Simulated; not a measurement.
# Changed inputs in constrained RPA: CuTe2 (1T sheet)

Aim: hold the target of a cRPA run on CuTe2 (1T sheet) and move one thing at a time.

Method: constrained RPA on PBE, plane waves, PAW.

This is a report of a sequence of runs, with most program output left out.

### 1. Starting point

The cell holds 3 atoms: 1 Cu and 2 Te. Its edges and angles: a = 3.614 Å, b = 3.614 Å, c = 30.324 Å, α = 90.0°, β = 90.0°, γ = 120.0°. Vacuum lies along c.

The structure was relaxed with PBE. The structure was generated from a model, not taken from a measurement. The runs that relaxed it are not among those shown. The program's search for lower electronic states was switched off, so nothing shows that the state found is the lowest. Spin-orbit coupling is left out unless a step names it. The default PAW set here is soft_2. Its files were made with PBE. The Coulomb interaction is cut off across the vacuum.

### 2. Base: Cu d + anion p, bands v10 to c1, 6×6×1 mesh, medium accuracy

Constrained RPA screens the interaction with every transition except those inside the target bands, which a later many-body model would treat itself.

File input.yaml:

```yaml
crystal:
  lattice:
    - [0.0, 2.55536546, 2.55536546]
    - [2.55536546, -2.55536546, 0.0]
    - [17.50741215, 17.50741215, -17.50741215]
  atoms:
    - { symbol: Cu, position: [0.0, 0.0, 0.3176038264] }
    - { symbol: Te, position: [0.3333333333, 0.6666666667, 0.3723709265] }
    - { symbol: Te, position: [0.6666666667, 0.3333333333, 0.2628367262] }
  periodic: [true, true, false]
kpoints:
  mp_grid: { grid: [6, 6, 1] }
hamiltonian:
  xc: pbe
scf:
  occupations: { method: gaussian, width: 0.08 }
  n_extra_bands: 19
  max_iter: 150
  lower_state_search: "off"
output:
  crpa:
    kmesh: [6, 6, 1]
    target_bands: [v10, c1]
    projections: [{ species: Cu, l: d, shell: 3 }, { species: Te, l: p, shell: 5 }]
  local_orbitals:
    kmesh: [12, 12, 1]
    orbitals: [{ species: Cu, l: d, shell: 3 }, { species: Te, l: p, shell: 5 }]
    window: { bands: [v10, c1] }
    seedname: lo
```

Started as:

```console
$ dft run input.yaml --threads 8 --pin off --max-ram 14745MiB --backend cpu --events-out ev --progress --plain --runs-dir out
```

Wall time 12 min (8 threads of Arm Neoverse V1, shared host); peak memory 3.5 GiB.

This step gave:

```yaml
u: 8.561 eV
u_prime_inter_orbital: 7.022 eV
j: 0.7693 eV
bare_v: 27.00 eV
bare_j: 0.9306 eV
stated_bound_on_u: 0.03470 eV
u_over_bare_v: 0.3171
electrons_in_the_window: 19.00
head_of_the_constrained_inverse_dielectric_matrix: 0.7074
least_eigenvalue_of_the_projection_s_overlap: 0.5789
target_functions: 11
bands_in_the_sums: 54
r_m_s_miss_of_the_model_bands: 6.77e-4 eV
width_of_the_target_bands: 7.736 eV
weight_of_the_projected_orbitals_in_the_window: 0.9480
```

On the Cu d shell, screening brings the on-site interaction from 27.0 eV down to U = 8.56 eV.

### 3. Changed: 3×3×1 mesh

input.yaml, the sections that differ from step 2:

```yaml
output:
  crpa:
    kmesh: [3, 3, 1]
    target_bands: [v10, c1]
    projections: [{ species: Cu, l: d, shell: 3 }, { species: Te, l: p, shell: 5 }]
# crystal, kpoints, hamiltonian, scf: as in step 2
```

The job ended after 2 min (8 threads; peak memory 3.3 GiB; 15 min of CPU time).

Numbers from this step:

| Quantity | Value |
| --- | --- |
| U | 8.136 eV |
| U prime (inter-orbital) | 6.596 eV |
| J | 0.7689 eV |
| bare V | 27.01 eV |
| bare J | 0.9305 eV |
| stated bound on U | 0.01449 eV |
| U over bare V | 0.3012 |
| electrons in the window | 19.00 |
| head of the constrained inverse dielectric matrix | 0.5913 |
| least eigenvalue of the projection's overlap | 0.6190 |
| target functions | 11 |
| bands in the sums | 54 |
| width of the target bands | 7.736 eV |
| weight of the projected orbitals in the window | 0.9480 |

On the Cu d shell, screening brings the on-site interaction from 27.0 eV down to U = 8.14 eV.

### 4. Changed: sums over states

input.yaml: that of step 3 with these lines changed.

```diff
@@ -21,4 +21,7 @@
   crpa:
-    kmesh: [3, 3, 1]
+    kmesh: [6, 6, 1]
     target_bands: [v10, c1]
     projections: [{ species: Cu, l: d, shell: 3 }, { species: Te, l: p, shell: 5 }]
+    accuracy: sum_over_states
+    n_empty_bands: 26
+    ecut_chi: 136
```

Elapsed: 48 s, on 8 threads; peak memory 1.1 GiB.

This variant gives U = 10.45 eV against 8.56 eV. It is a finite sum over empty states with no bound on its error and stays out of the table below.

### 5. Changed: accuracy low

input.yaml: that of step 4 with these lines changed.

```diff
@@ -24,4 +24,2 @@
     projections: [{ species: Cu, l: d, shell: 3 }, { species: Te, l: p, shell: 5 }]
-    accuracy: sum_over_states
-    n_empty_bands: 26
-    ecut_chi: 136
+    accuracy: low
```

Elapsed: 10 min, on 8 threads; peak memory 3.4 GiB.

This step gave:

| Quantity | Value |
| --- | --- |
| U | 8.561 eV |
| U prime (inter-orbital) | 7.021 eV |
| J | 0.7692 eV |
| bare V | 27.00 eV |
| bare J | 0.9306 eV |
| stated bound on U | 0.1664 eV |
| U over bare V | 0.3171 |
| electrons in the window | 19.00 |
| head of the constrained inverse dielectric matrix | 0.7073 |
| least eigenvalue of the projection's overlap | 0.5789 |
| target functions | 11 |
| bands in the sums | 54 |
| width of the target bands | 7.736 eV |
| weight of the projected orbitals in the window | 0.9480 |

On the Cu d shell, screening brings the on-site interaction from 27.0 eV down to U = 8.56 eV.

### 6. Changed: a wide Fermi-Dirac smearing

input.yaml: that of step 5 with these lines changed.

```diff
@@ -15,3 +15,3 @@
 scf:
-  occupations: { method: gaussian, width: 0.08 }
+  occupations: { method: fermi_dirac, width: 1.0 }
   n_extra_bands: 19
@@ -24,2 +24 @@
     projections: [{ species: Cu, l: d, shell: 3 }, { species: Te, l: p, shell: 5 }]
-    accuracy: low
```

Run time: 2.3 s. Hardware: 8 threads; peak memory 0.77 GiB.

Residual by cycle:

cycle, log10 residual and a bar from the least value:
```
        1       -0.3 ##############################
        2       -2.2 ######################
        3       -1.9 #######################
        4       -2.5 #####################
        5       -3.7 ################
        6       -5.2 #########
        7       -7.0 ##
        8       -7.3
```

The run ended with an error.

After 8 cycles the residual stands at 4.6e-8.

The program's message: “Error: refused after 8 iterations: slab_electrons_in_vacuum = 1.72e-4 (threshold 1.00e-6); electrons that its smearing lays highest leave the slab for the vacuum on both its sides, from a quarter of t …”

The fault put into this input: a wide Fermi-Dirac smearing.

### 7. Side by side

Times are wall times on 8 threads of Arm Neoverse V1, shared host, good to a factor of about two.

| run | bare V (eV) | U (eV) | J (eV) | bound on U (eV) | width (eV) | time |
| --- | --- | --- | --- | --- | --- | --- |
| target window | 27.00 | 8.561 | 0.769 | 0.0347 | 7.74 | 12 min |
| 3×3×1 mesh | 27.01 | 8.136 | 0.769 | 0.0145 | 7.74 | 2 min |
| accuracy low | 27.00 | 8.561 | 0.769 | 0.1664 | 7.74 | 10 min |

### 8. Outcome

- target window: U 8.56 eV, J 0.77 eV
- 3×3×1 mesh: U 8.14 eV, J 0.77 eV
- accuracy low: U 8.56 eV, J 0.77 eV

What this shows: 3×3×1 mesh moves U by −0.43 eV at 0.16 times the time. Accuracy low moves U by −0.001 eV (within the solver's bounds, for the mean over orbitals). The printed bound covers the solver alone, not the mesh, and no denser mesh than the base was run. The parent state is non-magnetic and the interaction static (zero frequency); U depends on the window and the orbitals, so it belongs to this model alone. A window that holds the anion p bands defines a model with explicit ligands; its U belongs to that model and is not the U of DFT+U.

[Paths, hosts, dates, memory and timing lines, banners, echoed tables and standing remarks are left out of the program output.]

[Logs are printed without paths, hosts, clocks, repeated set-up lines and the standing remarks that a program may print on its own settings, such as how far it seeks lower states.]

[Runs of the session that timed out or met a known fault of the program may be left out.]

[Hosts, paths, dates, database ids (printed as entryN), source tags and the programs' standing remarks are cut or masked in the printed files.]
